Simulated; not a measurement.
## In2Te2 bilayer, AB: gap against displacement field D/eps0, fitted and tested on a withheld row

System: In2Te2 bilayer, AB, 4 Te and 4 In in the cell. Cell as run: a = 4.318, b = 4.318, c = 58.206 Å, angles 90.0, 90.0, 120.0°, 8 atoms. From the study “The In2Te2 bilayer (AB) between two gates”.

Method: plane-wave DFT, PBE-D3(BJ), built-in PAW; response to a displacement field between two gates. The program's warnings: xc potential rough in thin density. Spin-orbit coupling is left out, which matters for the bands of elements this heavy.

The smaller of the gaps on the path and on the k-mesh, counted as 0 under 0.03 eV.

Results; the value marked ? is withheld:

```tsv
displacement field D/eps0 (V/nm)	gap (eV)
-1.8095	0.9690
0	0.9829
0.90476	?
1.8095	0.9705
2.7143	0.9560
3.619	0.9366
```

Choose a law, fit it, and give the withheld gap (displacement field D/eps0 = 0.90476 V/nm).

**Law.** A field shifts band edges to first order where they sit on different layers and to second order through mixing, so the gap is fitted as a parabola in the field. In symbols, E_g = c0 + c1 D + c2 D², with gap in eV.

**Fit.** Least squares on 5 rows gives c0 = 0.982067, c1 = 4.7025e-4 and c2 = -0.0036395.

```tsv
displacement field D/eps0 (V/nm)	computed	fit	computed − fit
-1.8095	0.9690	0.96930	-0.00030
0	0.9829	0.98207	0.00083
1.8095	0.9705	0.97100	-0.00050
2.7143	0.9560	0.95653	-0.00053
3.619	0.9366	0.93610	0.00050
```

The linear term is 4.7e-4 eV per V/nm and the quadratic one -0.00364 eV per (V/nm)².

**Prediction.** At displacement field D/eps0 = 0.90476 V/nm the law predicts 0.97951 eV. The computed value is 0.9796 eV, 0.00009 above the prediction (under 0.1 % of it). The row lies between fitted rows, so this is an interpolation. The miss is smaller than the rms residual of the fit, 0.00056.

Wall times in the study that this comes from, which may hold more runs than are used here (PBE-D3(BJ), InTe, 8 atoms, k-mesh 18×18×1, cutoff 420 eV), all on 4 threads of Arm Neoverse V1, shared host:

| run | runs | wall time |
| --- | --- | --- |
| SCF, bands and DOS | 3 | 3.7 to 4.2 min each |
| SCF and bands | 3 | 3.8 to 4 min each |

[Logs are printed without paths, hosts, clocks, repeated set-up lines and the standing remarks that a program may print on its own settings, such as how far it seeks lower states.]

[Hosts, paths, dates, database ids (printed as entryN), source tags and the programs' standing remarks are cut or masked in the printed files.]

[Maps of the electrostatic potential energy from the program leave out the sawtooth potential of an applied field or a dipole correction, so their vacuum need not be flat; planar profiles and work functions include it.]
